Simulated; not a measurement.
## Tetragonal PbO monolayer in a perpendicular field

Wanted: the out-of-plane response of the tetragonal PbO monolayer. A positive field points along +c.

Calculated with an electronic-structure code; plane-wave DFT, PBE-D3(BJ), built-in PAW (set soft_1); PAW set soft_1.

## Step 1: The structure

The cell holds 4 atoms: 2 Pb and 2 O. Its edges and angles: a = 4.050 Å, b = 4.050 Å, c = 33.814 Å, α = 90.0°, β = 90.0°, γ = 90.0°. Vacuum lies along c.

## Step 2: Relaxation

The starting cell is a guess, so the in-plane lattice and the atoms are relaxed first, with the slab cut off from its images along the normal.

The input, input.yaml:

```yaml
crystal:
  lattice:
    - [4.05, 0.0, 0.0]
    - [0.0, 4.05, 0.0]
    - [0.0, 0.0, 33.8142135623]
  atoms:
    - { symbol: Pb, position: [0.5, 0.0, 0.4790884747] }
    - { symbol: O, position: [0.0, 0.0, 0.5] }
    - { symbol: O, position: [0.5, 0.5, 0.5] }
    - { symbol: Pb, position: [0.0, 0.5, 0.5209115253] }
  periodic: [true, true, false]
kpoints:
  mp_grid: { grid: [8, 8, 1] }
hamiltonian:
  xc: pbe
  dispersion: d3bj
  pseudopotentials: { kind: paw, paw: { folder: soft_1 } }
scf:
  occupations: { method: fermi_dirac, width: 0.05 }
  convergence: { dr2_threshold: 1.0e-09 }
relax:
  f_tol: 0.004
  max_steps: 90
  cell: {}
output:
  write_potential: true
  write_density: true
  volumetric_format: npy
```

Launch:

```bash
> dft run input.yaml --threads 2 --pin off --max-ram 3072MiB --backend cpu --events-out ev --progress --plain --runs-dir out
```

Numbers of over 12 decimals in the logs are rounded to 6 here.

Output:

```text
Warning: relax.cell: scf.convergence.dr2_threshold = 1e-9 eV is looser than the 3.07020944278e-10 eV advised for a relaxation that steers and ends on the stress (1e-10 eV for each atom of the cell: 4, times the square of relax.cell.stress_2d_tol = 0.05 N/m over 11.4 Å (the atoms' height at the walk's start and 5 Å past either face), 4.381e-2 GPa, over a crystal's default 0.05). What an SCF threshold leaves in a stress goes as its square root, and in the free energy as the threshold itself, and one threshold admits the most on a small cell: [figures from the program's tests cut] Set scf.convergence.dr2_threshold to 3.07020944278e-10 eV or tighter. [rest of the remark cut]
Engine: dft, aarch64-unknown-linux-gnu
Pseudopotentials: kind: paw
Pseudopotential: Pb, paw, valence charge 14, recommended cutoff 420 eV (normal), soft_1/Pb.paw
Pseudopotential: O, paw, valence charge 6, recommended cutoff 420 eV (normal), soft_1/O.paw
Functional definition: PBE
  parameter kappa = 0.804
  parameter beta = 0.066725
  exchange = pbe_x(kappa = kappa, mu = beta*pi^2/3)
  correlation = pbe_c(beta = beta)
Crystal: 4 atoms, lattice volume = 554.638 Å³
Basis set: ecut = 420 eV, 10897 PW (Γ), exchange–correlation on 60×60×480 points (8 copies of the dense FFT grid, shifted against one another)
Bands: 24, of which v1, the nominal top of the filled ones, is band 20 counted from 1 (19 counted from 0)
Symmetry: 16 space group operations
Space group: P4/nmm (ITA 129), of the structure as read, at distance tolerance 8.2e-5 Å
k-points: 15 of 64
Non-local potential: Pb, projectors of the file, l = 0: 2, l = 1: 2, l = 2: 2, l = 3: 1
Non-local potential: O, projectors of the file, l = 0: 2, l = 1: 2, l = 2: 1
PAW form: soft (Blöchl's): semilocal exchange-correlation on the pseudo side does not see the compensation charge
PAW one-centre angular grid: Pb, 590 points (default); XC on 64 Gauss nodes
PAW one-centre angular grid: O, 110 points (default); XC on 64 Gauss nodes
Initial density: superposition of atomic densities (neutral atoms: chi_scale 0, normalization atom)
Initial wavefunctions: pseudopotential atomic-orbital guess
Functional: x = pbe(κ = 0.804, μ = 0.219515), c = pbe(β = 0.066725)
SCF iter   1: F=—  HF=-24954.057529 eV  |F-HF|=—  |Δ(HF+E_count)|=         —  Δρ=5.59e-2  dr2=1.88e1  ethr=3.10e-3  ⟨swp⟩=12.6  Hψ=2966  notcnv=0
preconditioner: auto → Resta (q_TF=auto, 1.760 Å⁻¹)  ε∞=1.4  [insulator: Δε(μ)=2.965 eV  Ē_g=16.648 eV  σ=0.050 eV  W_gap=1.00  n_scr=54 (ndim 8)  ℏωp=10.0 eV  f_vac=0.815  D(μ)=0.00/eV (n_scr^D=0)  ε∞_Penn≈1.4  vacuum switching on, ρ_ref=2.0e-2 e/Å³]
SCF iter   2: F=—  HF=-24951.006455 eV  |F-HF|=—  |Δ(HF+E_count)|=    3.05e0  Δρ=4.56e-2  dr2=9.24e0  ethr=3.10e-3  ⟨swp⟩=6.5  Hψ=1351  notcnv=0
SCF iter   3: F=—  HF=-24949.097635 eV  |F-HF|=—  |Δ(HF+E_count)|=    1.91e0  Δρ=7.31e-3  dr2=3.13e-1  ethr=3.10e-3  ⟨swp⟩=4.9  Hψ=1098  notcnv=0
SCF iter   4: F=—  HF=-24949.050937 eV  |F-HF|=—  |Δ(HF+E_count)|=   4.67e-2  Δρ=2.64e-3  dr2=7.94e-2  ethr=7.81e-4  ⟨swp⟩=4.5  Hψ=956  notcnv=0
SCF iter   5: F=—  HF=-24949.038658 eV  |F-HF|=—  |Δ(HF+E_count)|=   1.23e-2  Δρ=1.28e-3  dr2=1.42e-2  ethr=1.99e-4  ⟨swp⟩=3.9  Hψ=768  notcnv=0
SCF iter   6: F=—  HF=-24949.036029 eV  |F-HF|=—  |Δ(HF+E_count)|=   2.63e-3  Δρ=8.18e-4  dr2=5.28e-3  ethr=3.56e-5  ⟨swp⟩=4.2  Hψ=1061  notcnv=0
SCF iter   7: F=—  HF=-24949.034743 eV  |F-HF|=—  |Δ(HF+E_count)|=   1.29e-3  Δρ=3.44e-4  dr2=9.16e-4  ethr=1.32e-5  ⟨swp⟩=2.5  Hψ=529  notcnv=0
SCF iter   8: F=—  HF=-24949.034491 eV  |F-HF|=—  |Δ(HF+E_count)|=   2.52e-4  Δρ=2.79e-5  dr2=5.64e-6  ethr=2.29e-6  ⟨swp⟩=3.2  Hψ=825  notcnv=0
SCF iter   9: F=—  HF=-24949.034437 eV  |F-HF|=—  |Δ(HF+E_count)|=   5.34e-5  Δρ=5.18e-6  dr2=1.66e-7  ethr=1.41e-8  ⟨swp⟩=3.9  Hψ=972  notcnv=0
SCF iter  10: F=—  HF=-24949.034487 eV  |F-HF|=—  |Δ(HF+E_count)|=   4.93e-5  Δρ=6.25e-7  dr2=2.46e-9  ethr=4.16e-10  ⟨swp⟩=3.6  Hψ=968  notcnv=0
SCF iter  11: F=-24949.034487 eV  HF=-24949.034487 eV  |F-HF|=1.35e-10  |Δ(HF+E_count)|=   3.89e-9  Δρ=2.23e-7  dr2=3.38e-10  ethr=2.50e-12  ⟨swp⟩=13.2  Hψ=3356  notcnv=0
SCF 1 converged in 11 iterations: F = -24949.034487 eV  dr2 = 3.38e-10
  greatest PAW one-centre occupation: 0.987 electrons in one spin orbital (limit 2), on the Pb atom at site 3 (counted from 0), in its partial waves of l = 2
relax step   1: F+E_penalty+E_count = -24949.03448665 eV  Δ(F+E_penalty+E_count) = +0.000e0 eV  max|allowed force component| = 6.612e0 eV/Å  Δτ_max = 0.0000 Å  P = +21.297 N/m  Ω = 554.638 Å³  fix = [c, alpha, beta]  reactions: c +0.000 N/m  (11 SCF iters, accepted)
Crystal: 4 atoms, lattice volume = 564.874 Å³
Basis set: ecut = 420 eV, 11049 PW (Γ), exchange–correlation on 60×60×480 points (8 copies of the dense FFT grid, shifted against one another)
Initial density: handed on by an earlier stage of this run
Initial wavefunctions: those handed on with the density
iter 1 solved again at ethr=2.63e-4 eV; its pass at ethr=3.10e-3 eV (dr2=1.05e-1 eV) is discarded
SCF iter   1: F=—  HF=-24951.388906 eV  |F-HF|=—  |Δ(HF+E_count)|=         —  Δρ=5.57e-3  dr2=1.06e-1  ethr=2.63e-4  ⟨swp⟩=2.7  Hψ=3072  notcnv=0
preconditioner: auto → Resta (q_TF=auto, 1.755 Å⁻¹)  ε∞=1.4  [insulator: Δε(μ)=1.736 eV  Ē_g=15.094 eV  σ=0.050 eV  W_gap=1.00  n_scr=54 (ndim 8)  ℏωp=9.9 eV  f_vac=0.823  D(μ)=0.00/eV (n_scr^D=0)  ε∞_Penn≈1.4  vacuum switching on, ρ_ref=1.7e-2 e/Å³]
SCF iter   2: F=—  HF=-24951.374790 eV  |F-HF|=—  |Δ(HF+E_count)|=   1.41e-2  Δρ=2.22e-3  dr2=2.90e-2  ethr=2.63e-4  ⟨swp⟩=3.8  Hψ=773  notcnv=0
SCF iter   3: F=—  HF=-24951.374763 eV  |F-HF|=—  |Δ(HF+E_count)|=   2.70e-5  Δρ=2.19e-3  dr2=2.09e-2  ethr=7.25e-5  ⟨swp⟩=3.5  Hψ=729  notcnv=0
SCF iter   4: F=—  HF=-24951.372031 eV  |F-HF|=—  |Δ(HF+E_count)|=   2.73e-3  Δρ=3.03e-4  dr2=2.25e-4  ethr=5.23e-5  ⟨swp⟩=3.0  Hψ=736  notcnv=0
SCF iter   5: F=—  HF=-24951.372137 eV  |F-HF|=—  |Δ(HF+E_count)|=   1.06e-4  Δρ=6.38e-5  dr2=1.98e-5  ethr=5.62e-7  ⟨swp⟩=2.9  Hψ=808  notcnv=0
SCF iter   6: F=—  HF=-24951.372092 eV  |F-HF|=—  |Δ(HF+E_count)|=   4.52e-5  Δρ=1.85e-5  dr2=1.08e-6  ethr=4.94e-8  ⟨swp⟩=3.1  Hψ=762  notcnv=0
SCF iter   7: F=—  HF=-24951.372142 eV  |F-HF|=—  |Δ(HF+E_count)|=   5.00e-5  Δρ=3.64e-6  dr2=4.53e-8  ethr=2.69e-9  ⟨swp⟩=3.5  Hψ=874  notcnv=0
SCF iter   8: F=—  HF=-24951.372142 eV  |F-HF|=—  |Δ(HF+E_count)|=   4.60e-8  Δρ=6.76e-7  dr2=1.59e-9  ethr=1.13e-10  ⟨swp⟩=3.1  Hψ=770  notcnv=0
SCF iter   9: F=-24951.372142 eV  HF=-24951.372142 eV  |F-HF|=1.09e-11  |Δ(HF+E_count)|=   1.16e-9  Δρ=9.71e-8  dr2=3.12e-11  ethr=2.50e-12  ⟨swp⟩=11.3  Hψ=2966  notcnv=0
[...]
SCF iter   7: F=—  HF=-24952.358807 eV  |F-HF|=—  |Δ(HF+E_count)|=   4.62e-5  Δρ=3.03e-6  dr2=3.73e-8  ethr=3.12e-9  ⟨swp⟩=3.1  Hψ=797  notcnv=0
SCF iter   8: F=—  HF=-24952.358807 eV  |F-HF|=—  |Δ(HF+E_count)|=   4.42e-8  Δρ=6.58e-7  dr2=2.21e-9  ethr=9.32e-11  ⟨swp⟩=3.1  Hψ=867  notcnv=0
SCF iter   9: F=-24952.358807 eV  HF=-24952.358807 eV  |F-HF|=2.00e-10  |Δ(HF+E_count)|=  6.08e-10  Δρ=1.69e-7  dr2=2.25e-10  ethr=2.50e-12  ⟨swp⟩=10.7  Hψ=2905  notcnv=0
SCF 3 converged in 9 iterations: F = -24952.358807 eV  dr2 = 2.25e-10
  greatest PAW one-centre occupation: 0.984 electrons in one spin orbital (limit 2), on the Pb atom at site 3 (counted from 0), in its partial waves of l = 2
relax step   3: F+E_penalty+E_count = -24952.35880721 eV  Δ(F+E_penalty+E_count) = -9.867e-1 eV  max|allowed force component| = 1.196e0 eV/Å  Δτ_max = 0.1946 Å  P = +1.268 N/m  Ω = 563.425 Å³  energy of the carried Pulay correction = -1.518e-3 eV  fix = [c, alpha, beta]  reactions: c +0.000 N/m  (9 SCF iters, accepted)
[...]
relax step   4: F+E_penalty+E_count = -24952.46662680 eV  Δ(F+E_penalty+E_count) = -1.078e-1 eV  max|allowed force component| = 3.828e-1 eV/Å  Δτ_max = 0.1365 Å  P = -0.479 N/m  Ω = 543.374 Å³  energy of the carried Pulay correction = +1.981e-3 eV  fix = [c, alpha, beta]  reactions: c +0.000 N/m  (9 SCF iters, accepted)
[...]
relax step   5: F+E_penalty+E_count = -24952.47518585 eV  Δ(F+E_penalty+E_count) = -8.559e-3 eV  max|allowed force component| = 1.293e-2 eV/Å  Δτ_max = 0.0321 Å  P = -0.126 N/m  Ω = 547.779 Å³  energy of the carried Pulay correction = +1.202e-3 eV  fix = [c, alpha, beta]  reactions: c +0.000 N/m  (8 SCF iters, accepted)
[...]
relax step   6: F+E_penalty+E_count = -24952.47593083 eV  Δ(F+E_penalty+E_count) = -7.450e-4 eV  max|allowed force component| = 3.409e-3 eV/Å  Δτ_max = 0.0041 Å  P = -0.042 N/m  Ω = 545.652 Å³  energy of the carried Pulay correction = +1.577e-3 eV  fix = [c, alpha, beta]  reactions: c +0.000 N/m  (6 SCF iters, accepted)
[...]
relax step   7: F+E_penalty+E_count = -24952.47454329 eV  Δ(F+E_penalty+E_count) = +1.388e-3 eV  max|allowed force component| = 3.349e-3 eV/Å  Δτ_max = 0.0000 Å  P = -0.061 N/m  Ω = 545.652 Å³  fix = [c, alpha, beta]  reactions: c +0.000 N/m  stress off target by 6.14e-2 N/m on what of the cell is left free  SCF on the basis re-selected at this cell (its energy is not comparable with the rows above)  (5 SCF iters)
[...]
relax step   8: F+E_penalty+E_count = -24952.47474866 eV  Δ(F+E_penalty+E_count) = -2.054e-4 eV  max|allowed force component| = 1.637e-3 eV/Å  Δτ_max = 0.0009 Å  P = -0.009 N/m  Ω = 544.784 Å³  energy of the carried Pulay correction = +1.501e-4 eV  fix = [c, alpha, beta]  reactions: c +0.000 N/m  (6 SCF iters, accepted)
iter 1 solved again at ethr=3.21e-7 eV; its pass at ethr=3.10e-3 eV (dr2=1.28e-4 eV) is discarded
SCF iter   1: F=—  HF=-24952.474602 eV  |F-HF|=—  |Δ(HF+E_count)|=         —  Δρ=3.14e-6  dr2=1.60e-8  ethr=3.21e-7  ⟨swp⟩=5.1  Hψ=3874  notcnv=0
eigensolver tolerance schedule: the retry pair's looser diagonalisation over-reported the residual by 8020.70 of it (diagonalisation noise at 4.88 of the residual, at the tolerance the schedule requests for it); recorded, not acted on — ethr = c·dr2/N_el stays at c = 1.0e-1
preconditioner: auto → Resta (q_TF=auto, 1.765 Å⁻¹)  ε∞=1.5  [insulator: Δε(μ)=2.589 eV  Ē_g=14.660 eV  σ=0.050 eV  W_gap=1.00  n_scr=54 (ndim 8)  ℏωp=10.1 eV  f_vac=0.807  D(μ)=0.00/eV (n_scr^D=0)  ε∞_Penn≈1.5  vacuum switching on, ρ_ref=1.6e-2 e/Å³]
SCF iter   2: F=—  HF=-24952.474609 eV  |F-HF|=—  |Δ(HF+E_count)|=   6.78e-6  Δρ=2.27e-6  dr2=3.40e-8  ethr=4.00e-11  ⟨swp⟩=5.5  Hψ=1356  notcnv=0
SCF iter   3: F=-24952.474609 eV  HF=-24952.474609 eV  |F-HF|=2.01e-9  |Δ(HF+E_count)|=   4.18e-9  Δρ=1.04e-6  dr2=9.02e-10  ethr=2.50e-12  ⟨swp⟩=16.0  Hψ=3648  notcnv=0
SCF 9 converged in 3 iterations: F = -24952.474609 eV  dr2 = 9.02e-10
relax step   9: F+E_penalty+E_count = -24952.47460858 eV  Δ(F+E_penalty+E_count) = +1.401e-4 eV  max|allowed force component| = 1.650e-3 eV/Å  Δτ_max = 0.0000 Å  P = -0.010 N/m  Ω = 544.784 Å³  fix = [c, alpha, beta]  reactions: c +0.000 N/m  stress off target by 1.03e-2 N/m on what of the cell is left free  SCF on the basis re-selected at this cell (its energy is not comparable with the rows above)  (3 SCF iters)
basis re-selected at this cell: Δ(F+E_penalty+E_count) = +1.401e-4 eV, ΔP = -0.001 N/m vs the last step (what re-selecting the basis moved, of the pressure what is left beyond the Pulay correction that the steps carried, after the strain that the cell walked since its last selection, with what the two solves' SCF thresholds leave and, on support functions, any second-order correction that the steps lacked; it is no m [...]
WARN: The output density's exchange-correlation potential varies sharply where the density is thin. Do not read a vacuum level from v_tot or v_xc, or from such a field of the output density. On a cell that repeats whose density bears no net charge and no dipole along the vacuum's axis use v_es (v_loc + v_h of the components); under efield.dipole_correction with no amplitude use v_es + v_field, which holds any externa [...]
SCF converged after 3 iterations
Free energy (F): -24952.474609 eV
Harris-Foulkes:  -24952.474609 eV  (|F-HF|=2.01e-9)
Internal energy: -24952.474609 eV  (E = F + TS)
E sigma→0 (E₀):  -24952.474609 eV
Fermi energy:    -3.232190 eV
--- Per-component energies (eV) ---
  E_band       = -602.747525
  E_kinetic    = 921.397249
  E_local      = -67408.292687  (includes V_loc(G=0)·N_el)
  E_nonlocal   = 717.821100
  E_hartree    = 33125.000041
  E_xc         = -553.513326
  E_vxc        = -456.843131  (∫ρ·V_xc dr)
  E_paw        = -21112.547180  (= ΣΔE_a)
  E_vpaw       = -626.832463  (= ΣTr[D̂ρ^β])
  E_aug_tail   = 0.001487  (compensation charges beyond the density's cutoff)
  E_ewald      = 29358.207628
  E_disp       = -0.548921  (pairwise vdW)
  E_smearing   = -0.000000  (= −TS)
  E_closure    = 0.000000  (closes the sum)
  Σ components = -24952.474609   (vs F -24952.474609, Δ=0.00e0)
--- Forces (eV/Å), atoms counted from 1 ---
  atom   1  Pb     0.00000000     0.00000000    -0.00165007
  atom   2  O      0.00000000     0.00000000     0.00000000
  atom   3  O      0.00000000     0.00000000    -0.00000000
  atom   4  Pb     0.00000000     0.00000000     0.00165007
  max |Σ_I F_I| component: 0.00e0 eV/Å
--- 2D stress c σ (N/m, compression-positive) ---
       -0.010292       0.000000       0.000000
        0.000000      -0.010292       0.000000
        0.000000       0.000000       0.000000
  P = ½ c Tr σ = -0.0103 N/m
--- Band table (eV; the first three rows and the last of 15) ---
  k-point 0: bands = [... 16 lower, -5.6439, -5.5588, -5.5588, -4.5656, -1.9764 (-1.9764°), -1.9545 (-1.9545°), -0.0209, 0.0301]
  k-point 1: bands = [... 16 lower, -5.9058, -5.6618, -5.5233, -4.5776, -1.6814 (-1.6814°), -1.6592 (-1.6592°), 0.1396, 0.1515]
  k-point 2: bands = [... 16 lower, -6.2089, -5.9499, -5.6568, -4.6476, -1.0869 (-1.0869°), -0.9881 (-0.9881°), -0.5109, 0.6044]
  k-point 14: bands = [... 16 lower, -5.8384, -5.8384, -4.9477, -4.9477, -1.3586, -1.3586, 0.6544, 0.6544]
  ° read free of the cell's end (the report's vacuum.weakly_bound_levels)
--- Relaxed structure (7 steps of the walk, 7 accepted, 2 SCFs on fresh bases) ---
  F+E_penalty+E_count = -24952.47460858 eV   max|allowed force component| = 1.650e-3 eV/Å   (the final SCF, on the basis selected at the relaxed cell)
  cell:  # Å, volume = 544.7844 Å³
    - [4.013864, 0, 0.0]
    - [0, 4.013864, 0.0]
    - [0.0, 0.0, 33.8142135623]
  atoms:
    - { symbol: Pb, position: [0.5, 0, 0.464333] }
    - { symbol: O, position: [0, 0, 0.5] }
    - { symbol: O, position: [0.5, 0.5, 0.5] }
    - { symbol: Pb, position: [0, 0.5, 0.535667] }
```

Wall time 70 s (2 threads of Arm Neoverse V1, shared host); peak memory 0.72 GiB; 2.3 min of CPU time.

Relaxation path:

| step | energy less that of the first step (eV) | largest force component (eV/Å) | volume (Å³) |
| --- | --- | --- | --- |
| 1 | 0.0000 | 6.6120 | 554.64 |
| 2 | -2.3377 | 3.8800 | 564.87 |
| 3 | -3.3243 | 1.1962 | 563.42 |
| 4 | -3.4321 | 0.3828 | 543.37 |
| 5 | -3.4407 | 0.0129 | 547.78 |
| 6 | -3.4414 | 0.0034 | 545.65 |
| 7* | -3.4401 | 0.0033 | 545.65 |
| 8 | -3.4403 | 0.0016 | 544.78 |
| 9* | -3.4401 | 0.0016 | 544.78 |

Relaxation steps marked * repeat the geometry before them on a plane-wave basis chosen anew for their cell, so energy and pressure can jump there.

The run keeps the 16 symmetry operations that it works with, so distortions that break them were not tested.

| cell as run | before | after | change |
| --- | --- | --- | --- |
| a (Å) | 4.050 | 4.014 | -0.9 % |
| b (Å) | 4.050 | 4.014 | -0.9 % |

The atoms that moved most (Å, along periodic axes as changes of fractional coordinates times the final cell, across vacuum about the mean position):

| atom | dx | dy | dz | length |
| --- | --- | --- | --- | --- |
| Pb4 | 0.000 | 0.000 | 0.499 | 0.499 |
| Pb1 | 0.000 | 0.000 | -0.499 | 0.499 |

Final coordinates:

```cif
data_structure
_symmetry_space_group_name_H-M 'P 1'
_symmetry_Int_Tables_number 1
_cell_length_a 4.0139
_cell_length_b 4.0139
_cell_length_c 33.8142
_cell_angle_alpha 90.000
_cell_angle_beta 90.000
_cell_angle_gamma 90.000
_cell_volume 544.78
loop_
_atom_site_label
_atom_site_type_symbol
_atom_site_fract_x
_atom_site_fract_y
_atom_site_fract_z
_atom_site_occupancy
Pb1 Pb 0.50000 0.00000 0.46433 1
O2 O 0.00000 0.00000 0.50000 1
O3 O 0.50000 0.50000 0.50000 1
Pb4 Pb 0.00000 0.50000 0.53567 1
```

This step gave:

```yaml
gap_on_the_k_mesh: 2.589 eV
```

The lattice constant a goes from 4.050 to 4.014 Å.

(Part 1 of 2 ends here.)

[Logs are printed without paths, hosts, clocks, repeated set-up lines and the standing remarks that a program may print on its own settings, such as how far it seeks lower states.]

[Hosts, paths, dates, database ids (printed as entryN), source tags and the programs' standing remarks are cut or masked in the printed files.]

[Maps of the electrostatic potential energy from the program leave out the sawtooth potential of an applied field or a dipole correction, so their vacuum need not be flat; planar profiles and work functions include it.]
